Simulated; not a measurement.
# Alpha-In2S3 ferroelectric layer monolayer in a perpendicular field, part 2 of 2

Aim: how the alpha-In2S3 ferroelectric layer monolayer screens a field along its normal, and what the field does to its bands. A positive field points along +c.

Plane-wave DFT, PBE-D3(BJ), built-in PAW.

So far. Step 2 (Relaxing the slab): The lattice constant a goes from 3.940 to 3.882 Å.

### 3. Single point, field 0

A sawtooth potential applies the field, turning back in the middle of the vacuum. With the dipole correction the typed value is the field outside the slab. The induced dipole is small, so the SCF threshold is tight.

The cell differs from the one that the last finished run ended in (c 44.225 → 24.393 Å).

input.yaml reads:

```yaml
crystal:
  lattice:
    - [3.8815595098, 0.0, 0.0]
    - [-1.9407797549, 3.3615291418, 0.0]
    - [0.0, 0.0, 24.3934401428]
  atoms:
    - { symbol: S, position: [0.0, 0.0, 0.3689516504] }
    - { symbol: In, position: [0.3333333333, 0.6666666667, 0.4165695766] }
    - { symbol: S, position: [0.3333333333, 0.6666666667, 0.5147419038] }
    - { symbol: In, position: [0.6666666667, 0.3333333333, 0.5810912584] }
    - { symbol: S, position: [0.0, 0.0, 0.6310483496] }
kpoints:
  mp_grid: { grid: [12, 12, 1] }
  band_path:
    path: [[0, 0, 0], [0.5, 0, 0], [0.33333333, 0.33333333, 0], [0, 0, 0]]
    npoints: 16
hamiltonian:
  xc: pbe
  dispersion: d3bj
scf:
  occupations: { method: fermi_dirac, width: 0.02585 }
  convergence: { dr2_threshold: 1.0e-10 }
efield:
  axis: 3
  dipole_correction: true
  ramp_position: 0.97
  ramp_width: 0.06
  amplitude: 0
output:
  dos: { projected: true, e_range: [-6, 5] }
  write_potential: true
  write_density: true
  volumetric_format: npy
  elf: true
```

Command:

```
$ dft run input.yaml --threads 2 --pin off --max-ram 3072MiB --backend cpu --events-out ev --progress --plain --runs-dir out
```

Numbers of over 12 decimals in the logs are rounded to 6 here.

The log of the run:

```text
[...]
Crystal: 5 atoms, lattice volume = 318.285 Å³
Basis set: ecut = 420 eV, 6285 PW (Γ)
Bands: 27, of which v1, the nominal top of the filled ones, is band 22 counted from 1 (21 counted from 0)
Symmetry: 6 space group operations
[...]
k-points: 19 of 144 (time reversal used)
[...]
SCF iter   1: F=—  HF=-13905.739453 eV  |F-HF|=—  |Δ(HF+E_count)|=         —  Δρ=8.19e-4  dr2=4.86e-3  ethr=1.77e-3  p=-0.101 e·Å  D=-5.72e-2 V/Å  ΔV_dip=1.40 eV  dr2_dipole=6.83e-4  V_vac-E_F(+/−)=6.22/4.83 eV  ⟨swp⟩=10.2  Hψ=3231  notcnv=0
efield: sawtooth ramp at fractional position 0.9700 (set: `efield.ramp_position`, or a place that a band, a saddle search or an elastic batch's reference lends), width 0.0600; the density the first Hamiltonian is built on has a dipole p = -0.101 e·Å; the dipole correction subtracts the counter field D = -5.72e-2 V/Å, which shifts the + side's vacuum level by +1.40 eV against the − side's; the planar-averaged density in the ramp window peaks in size at 4.2e-6 e/Å³
[...]
SCF iter   2: F=—  HF=-13905.740175 eV  |F-HF|=—  |Δ(HF+E_count)|=   7.22e-4  Δρ=5.37e-4  dr2=4.08e-3  ethr=1.10e-5  p=-0.113 e·Å  D=-6.42e-2 V/Å  ΔV_dip=1.57 eV  dr2_dipole=1.33e-3  V_vac-E_F(+/−)=6.38/4.81 eV  ⟨swp⟩=3.6  Hψ=1218  notcnv=0  defer=17
[...]
SCF iter  10: F=-13905.740206 eV  HF=-13905.740206 eV  |F-HF|=1.82e-11  |Δ(HF+E_count)|=  3.44e-10  Δρ=1.03e-7  dr2=8.11e-11  ethr=1.00e-12  p=-0.106 e·Å  D=-6.03e-2 V/Å  ΔV_dip=1.47 eV  dr2_dipole=6.19e-13  V_vac-E_F(+/−)=6.39/4.92 eV  ⟨swp⟩=11.2  Hψ=1640  notcnv=0
SCF 1 converged in 10 iterations: F = -13905.740206 eV  dr2 = 8.11e-11
[...]
NSCF: frozen V_eff on 49 k-points
efield: sawtooth ramp at fractional position 0.9700 (kept from the solve that this one continues, or follows in the run), width 0.0600; the density the first Hamiltonian is built on has a dipole p = -0.106 e·Å; the dipole correction subtracts the counter field D = -6.03e-2 V/Å, which shifts the + side's vacuum level by +1.47 eV against the − side's; the planar-averaged density in the ramp window peaks in size at 9.5e-8 e/Å³
[...]
SCF converged after 10 iterations
Free energy (F): -13905.740206 eV
[...]
Internal energy: -13905.740206 eV  (E = F + TS)
E sigma→0 (E₀):  -13905.740206 eV
Fermi energy:    -0.972195 eV
Dipole field:    D = -0.060341 V/Å  (p = -0.106137 e·Å, saw-weighted, corrected)
Work function:   Φ+ = 6.3900 eV   Φ− = 4.9181 eV
Levels:          The Fermi level and band energies are counted from a zero that moves with the ramp; work functions are not
[...]
--- Band table (eV; the first three rows and the last of 19) ---
  k-point 0: bands = [... 18 lower, -2.0451, -2.0451, -1.6600, -1.6600, -0.3902, 1.1611, 2.6507, 3.5389, ... 1 higher]
  k-point 1: bands = [... 18 lower, -2.2447, -2.1831, -1.8842, -1.6296, -0.0853, 1.4418, 2.9284, 3.3303, ... 1 higher]
  k-point 2: bands = [... 18 lower, -2.5793, -2.4745, -2.1321, -1.6187, 0.4378, 1.7831, 2.7068, 3.5441, ... 1 higher]
  k-point 18: bands = [... 18 lower, -3.7765, -3.6970, -3.0134, -1.8323, 1.2563, 1.4530, 2.8388, 3.6988, ... 1 higher]
```

Elapsed: 9.2 s, on 2 threads of Intel Xeon 6975P-C (Granite Rapids), shared host; peak memory 0.65 GiB; 18 s of CPU time.

This step gave:

```
gap on the k-mesh                  : 1.228 eV
dipole along the normal            : -0.1061 e·Å
gap along the path                 : 1.227 eV
smallest direct gap along the path : 1.270 eV
step between the vacuum levels     : 1.472 eV
ionisation energy, upper face      : 7.035 eV
electron affinity, upper face      : 5.808 eV
ionisation energy, lower face      : 5.563 eV
gap, the smaller of path and mesh  : 1.227 eV
```

Running mean over a fixed 2.6 Å (it still follows the layers) of the planar mean; the ramp of the sawtooth is left out. Table of electron's electrostatic potential energy less the Fermi level by z:

z (Å), electron's electrostatic potential energy less the Fermi level (eV) and a bar from the least value:
```
      3.0       4.92 ##########################
      3.5       4.92 ##########################
      4.0       4.92 ##########################
      4.5       4.92 ##########################
      5.0       4.92 ##########################
      5.5       4.91 ##########################
      6.0       4.89 ##########################
      6.5       4.81 ##########################
      7.0       4.40 #########################
      7.5       3.01 ######################
      8.0       0.87 #################
      8.5      -1.71 ###########
      9.0      -4.28 #####
      9.5      -6.18 
     10.0      -6.03 
     10.5      -4.50 ####
     11.0      -3.03 ########
     11.5      -1.97 ##########
     12.0      -1.14 ############
     12.5      -1.57 ###########
     13.0      -3.32 #######
     13.5      -4.66 ####
     14.0      -5.20 ##
     14.5      -5.29 ##
     15.0      -4.39 ####
     15.5      -2.09 ##########
     16.0       0.48 ################
     16.5       2.89 ######################
     17.0       4.88 ##########################
     17.5       6.03 #############################
     18.0       6.31 ##############################
     18.5       6.37 ##############################
     19.0       6.39 ##############################
     19.5       6.39 ##############################
     20.0       6.39 ##############################
     20.5       6.39 ##############################
     21.0       6.39 ##############################
```

The density of states has structure finer than the step of the table below, so its rows give means over 0.25 eV, whole bins alone (the curve runs from -6 to 2.57 eV). Peaks (eV: height): -5.940: 12.3, -4.020: 14.0, -3.440: 7.47, -2.860: 7.69, -1.200: 10.5, -0.900: 15.7, 2.240: 6.67.

The density of states by energy, zero at the Fermi level of the run, which the smearing sets inside the gap; means over each step:

```
energy (eV)  density of states (states/eV a cell)
      -5.75                                 0.366
      -5.50                                  2.75
      -5.25                                  1.16
      -5.00                                 0.801
      -4.75                                 0.639
      -4.50                                 0.953
      -4.25                                  1.25
      -4.00                                  6.52
      -3.75                                  3.59
      -3.50                                  3.56
      -3.25                                  3.86
      -3.00                                  3.00
      -2.75                                  4.63
      -2.50                                  4.77
      -2.25                                  3.79
      -2.00                                  2.60
      -1.75                                  2.66
      -1.50                                  2.87
      -1.25                                  4.88
      -1.00                                  4.58
      -0.75                                  4.39
      -0.50                               0.00560
      -0.25                                     0
       0.00                                     0
       0.25                                     0
       0.50                               0.00377
       0.75                                 0.149
       1.00                                 0.239
       1.25                                 0.317
       1.50                                  1.19
       1.75                                  2.62
       2.00                                  2.94
       2.25                                  4.59
```

Projected DOS per atom over height of the atomic layer and energy from the Fermi level. Layers: S In S In S from below.

Ten even steps from '_' (0.00 states/eV) to '@' (2.77 states/eV), each cell a mean:
```
::--..--..
::--......
..::______
__________
__________
__________
__________
__________
____**__@@
____==__%%
____--__==
..__--__--
--__++..--
##__--..::
**....__..
++..::....
++::++::::
::....____
__________
__________
____..--::
........__
```
Columns: height of the atomic layer (Å) from 9 to 15.4 (not evenly spaced); rows upwards: energy from the Fermi level (eV) from -5.96 to 2.5.

Electronic bands along the path, in eV, zero at the Fermi level of the run, which the smearing sets inside the gap:

```
  point  band 19  band 20  band 21  band 22  band 23  band 24  band 25  band 26
      Γ    -1.07    -1.07    -0.69    -0.69     0.58     2.13     3.62     4.51
halfway    -2.02    -1.82    -1.19    -0.68     1.71     2.54     3.30     4.72
      M    -2.59    -2.35    -1.16    -0.80     1.45     1.90     2.69     4.67
halfway    -2.75    -2.52    -1.59    -0.90     2.05     2.21     3.36     4.71
      K    -2.80    -2.72    -2.04    -0.86     2.23     2.43     3.81     4.67
halfway    -2.68    -1.58    -1.26    -1.00     2.03     2.72     3.66     4.32
      Γ    -1.07    -1.07    -0.69    -0.69     0.58     2.13     3.62     4.51
```

ELF in the ca plane at fractional y = 0.667, with atoms of In and S within 0.2 Å of it. It is the smooth field of the valence electrons, not physical close to the nuclei.

Values, 6 rows by 16 columns, each cell a mean:
```
0.00 0.00 0.00 0.00 0.00 0.08 0.46 0.69 0.48 0.10 0.10 0.17 0.16 0.47 0.70 0.37
0.00 0.00 0.00 0.00 0.00 0.06 0.40 0.64 0.42 0.13 0.22 0.33 0.17 0.44 0.65 0.32
0.00 0.00 0.00 0.00 0.00 0.01 0.11 0.28 0.22 0.23 0.65 0.82 0.29 0.21 0.24 0.08
0.00 0.00 0.00 0.00 0.00 0.00 0.02 0.14 0.10 0.15 0.66 0.46 0.43 0.03 0.02 0.01
0.00 0.00 0.00 0.00 0.00 0.00 0.03 0.15 0.14 0.19 0.69 0.63 0.40 0.06 0.05 0.01
0.00 0.00 0.00 0.00 0.00 0.02 0.19 0.40 0.26 0.21 0.57 0.75 0.23 0.30 0.38 0.15
```
Columns run along c (16.0 Å, from fractional 0.06 to 0.72 of the cell), rows up along a (3.9 Å). Atoms in or near the plane, at fractional coordinates: In at (0.42, 0.33), S at (0.51, 0.33).

Valence density in the ca plane at fractional y = 0.667, with atoms of In and S within 0.2 Å of it. It is the smooth field of the valence electrons, not physical close to the nuclei.

Ten steps, logarithmic in the rise over the least value, from '0' (0 e/Å³) to '9' (11 e/Å³), each cell a mean:
```
00000000000000000011222211000011112223321100
00000000000000000012222210000001112333322100
00000000000000000011222211000111112223221100
00000000000000000001122222111223221122111000
00000000000000000000123565323444421111100000
00000000000000000000125897534444432100000000
00000000000000000000136998534433432100000000
00000000000000000000125887434445431100000000
00000000000000000000123454322344321111110000
00000000000000000001222222111222221122211000
```
Columns run along c (16.0 Å, from fractional 0.06 to 0.72 of the cell), rows up along a (3.9 Å). Atoms in or near the plane, at fractional coordinates: In at (0.42, 0.33), S at (0.51, 0.33).

Electrostatic potential energy in the ca plane at fractional y = 0.667, with atoms of In and S within 0.2 Å of it. With pseudopotentials it is smooth inside the atoms' cores, unlike the true potential.

Values in eV, 6 rows by 16 columns, each cell a mean:
```
  5   5   4   4   4   4   3  -1   0   1   3   2  -4  -3   1   5
  5   5   4   4   4   4   3   0  -1   0   3   2  -3  -2   1   5
  5   5   4   4   4   4   3   0 -17 -12  -4 -11   0   1   3   5
  5   5   4   4   4   4   3  -4 -36 -29 -21 -33  -2   3   4   5
  5   5   4   4   4   4   3  -3 -33 -26 -17 -30  -2   3   4   5
  5   5   4   4   4   4   3   0 -10  -6   0  -4   0   0   3   5
```
Columns run along c (16.0 Å, from fractional 0.06 to 0.72 of the cell; values clipped at the 3rd and 97th percentile), rows up along a (3.9 Å). Atoms in or near the plane, at fractional coordinates: In at (0.42, 0.33), S at (0.51, 0.33).

The gap is 1.23 eV, with the valence edge 7.03 eV and the conduction edge 5.81 eV under the upper vacuum level.

### 4. Atoms held, field 0.1 V/Å

Edit input.yaml of step 3 so:

```diff
@@ -27,5 +27,4 @@
   ramp_width: 0.06
-  amplitude: 0
+  amplitude: 0.1
 output:
-  dos: { projected: true, e_range: [-6, 5] }
   write_potential: true
@@ -33,2 +32 @@
   volumetric_format: npy
-  elf: true
```

The log of the run:

```text
[...]
Crystal: 5 atoms, lattice volume = 318.285 Å³
Basis set: ecut = 420 eV, 6285 PW (Γ)
Bands: 27, of which v1, the nominal top of the filled ones, is band 22 counted from 1 (21 counted from 0)
Symmetry: 6 space group operations
[...]
k-points: 19 of 144 (time reversal used)
[...]
k-point 0: bands = [... 18 lower, -2.0386, -2.0386, -1.6359, -1.6359, -0.4104, 1.1763, 2.6635, 3.2799, ... 1 higher]
  k-point 1: bands = [... 18 lower, -2.2268, -2.1735, -1.8644, -1.6086, -0.1058, 1.4559, 2.9316, 3.2599, ... 1 higher]
  k-point 2: bands = [... 18 lower, -2.5684, -2.4622, -2.1094, -1.6006, 0.4181, 1.7950, 2.6846, 3.5206, ... 1 higher]
  k-point 18: bands = [... 18 lower, -3.7637, -3.7122, -2.9978, -1.8086, 1.2552, 1.4369, 2.8337, 3.6866, ... 1 higher]
[key lines of the parts left out:]
SCF converged after 13 iterations
Free energy (F): -13905.732409 eV
Fermi energy:    -0.972747 eV
Dipole field:    D = -0.028313 V/Å  (p = -0.049802 e·Å, saw-weighted, corrected)
```

Wall time 9.9 s (2 threads); peak memory 0.59 GiB; 20 s of CPU time.

The dipole is -0.0498 e·Å, 0.0563 e·Å from its value without field, and the gap 1.188 eV.

### 5. Single point, field -0.1 V/Å

Edit input.yaml of step 4 so:

```diff
@@ -27,3 +27,3 @@
   ramp_width: 0.06
-  amplitude: 0.1
+  amplitude: -0.1
 output:
```

The log of the run:

```text
[...]
Crystal: 5 atoms, lattice volume = 318.285 Å³
Basis set: ecut = 420 eV, 6285 PW (Γ)
Bands: 27, of which v1, the nominal top of the filled ones, is band 22 counted from 1 (21 counted from 0)
Symmetry: 6 space group operations
[...]
k-points: 19 of 144 (time reversal used)
[...]
k-point 0: bands = [... 18 lower, -2.0528, -2.0528, -1.6848, -1.6848, -0.3710, 1.1450, 2.6362, 3.7103, ... 1 higher]
  k-point 1: bands = [... 18 lower, -2.2640, -2.1940, -1.9043, -1.6511, -0.0658, 1.4268, 2.9193, 3.3608, ... 1 higher]
  k-point 2: bands = [... 18 lower, -2.5904, -2.4879, -2.1554, -1.6373, 0.4565, 1.7701, 2.7266, 3.5379, ... 1 higher]
  k-point 18: bands = [... 18 lower, -3.7899, -3.6813, -3.0298, -1.8568, 1.2561, 1.4683, 2.8436, 3.7100, ... 1 higher]
[key lines of the parts left out:]
SCF converged after 13 iterations
Free energy (F): -13905.753635 eV
Fermi energy:    -0.972350 eV
Dipole field:    D = -0.092340 V/Å  (p = -0.162422 e·Å, saw-weighted, corrected)
```

It took 9.8 s on 2 threads; peak memory 0.59 GiB; 19 s of CPU time.

The dipole is -0.162 e·Å, -0.0563 e·Å from its value without field, and the gap 1.265 eV.

### 6. Response, atoms held

This step: plane-wave DFT, PBE-D3(BJ), built-in PAW; response to a field along the normal, atoms held.

The dipoles give the slope, and the difference of two potentials shows where the field is screened.

This step gave:

```
equivalent conductor thickness p/(ε₀AE) : 7.809 Å
distance between the outer atoms        : 6.393 Å
```

Dipole of the cell against applied field:

```
applied field (V/Å)  dipole of the cell (e·Å)
            -0.1000                    -0.162
             0.0000                    -0.106
             0.1000                   -0.0498
```

Local field over the applied field, running mean. From the potentials at -0.1 and 0.1 V/Å; running mean over 2.5 Å. Table of local field over applied field by z:

```
z (Å)  local field over applied field
  4.5                           0.999
  5.0                           0.997
  5.5                           0.992
  6.0                           0.975
  6.5                           0.932
  7.0                           0.837
  7.5                           0.689
  8.0                           0.517
  8.5                           0.343
  9.0                           0.201
  9.5                           0.131
 10.0                           0.120
 10.5                           0.119
 11.0                           0.123
 11.5                           0.113
 12.0                          0.0826
 12.5                          0.0705
 13.0                          0.0761
 13.5                          0.0744
 14.0                          0.0806
 14.5                           0.102
 15.0                           0.135
 15.5                           0.227
 16.0                           0.380
 16.5                           0.556
 17.0                           0.726
 17.5                           0.865
 18.0                           0.946
 18.5                           0.981
 19.0                           0.994
 19.5                           0.998
 20.0                           0.999
```

The induced electron density oscillates, so the rows of the table below give means over windows of 1 Å about each position, cut where the curve ends. Its maxima inside the range that stand out by 2 % of the span (Å: e/Å³ per V/Å): 8.1: 0.00354, 11.2: 0.00122, 12.5: 9.6e-4, 14.2: 0.00107. Its minima: 10.3: -0.00146, 11.9: 2.5e-5, 13.3: -0.00160, 16.3: -0.00357.

Electrons, planar mean, per unit field. Table of induced electron density by z; means over each step:

```
z (Å)  induced electron density (e/Å³ per V/Å)
    5                                   1.4e-5
    6                                   1.3e-4
    7                                  0.00102
    8                                  0.00303
    9                                  0.00109
   10                                  -7.7e-4
   11                                   4.4e-4
   12                                   4.3e-4
   13                                  -6.4e-4
   14                                   4.8e-4
   15                                  -4.0e-4
   16                                 -0.00261
   17                                 -0.00188
   18                                  -3.1e-4
   19                                  -3.2e-5
   20                                  -3.1e-6
```

The smaller of the gaps on the path and on the k-mesh, counted as 0 under 0.03 eV. Table of gap by applied field:

```
applied field (V/Å)  gap (eV)
            -0.1000      1.26
             0.0000      1.23
             0.1000      1.19
```

By hand: between -0.1 and 0.1 V/Å the dipole changes by 0.1126 e·Å, a slope of 0.5631 e·Å²/V. A perfect conductor of thickness t has p = ε₀AEt, so t = 180.95 × 0.5631 / 13.048 = 7.81 Å (e/ε₀ = 180.95 V·Å, A in Å²).

The induced dipole is that of a conductor 7.81 Å thick.

### 7. What came out

```json
{
  "gap without field": "1.23 eV",
  "ionisation energy, upper face": "7.03 eV",
  "electron affinity, upper face": "5.81 eV",
  "step between the vacuum levels": "1.47 eV",
  "equivalent conductor thickness, atoms held": "7.81 Å"
}
```

The induced dipole equals that of a perfect conductor 7.81 Å thick, while the outer atoms lie 6.39 Å apart; an out-of-plane ε follows only once a thickness t is chosen, by 1 − 1/ε = 7.81 Å / t. The two faces differ: the vacuum level above lies 1.47 eV higher than the one below. The gap goes from 1.23 eV to 1.27 eV at -0.1 V/Å. Semilocal functionals give gaps that are too small, and excitons are not included. Spin-orbit coupling is left out, which matters for the bands of elements this heavy.

[Logs are printed without paths, hosts, clocks, repeated set-up lines and the standing remarks that a program may print on its own settings, such as how far it seeks lower states.]

[Hosts, paths, dates, database ids (printed as entryN), source tags and the programs' standing remarks are cut or masked in the printed files.]

[Maps of the electrostatic potential energy from the program leave out the sawtooth potential of an applied field or a dipole correction, so their vacuum need not be flat; planar profiles and work functions include it.]

[The density of states shown here was stored with 400 of the rows of the run's finer table, so its peaks can read low, often by over a quarter, or be missed, and its means over a window can be off by a tenth or more.]
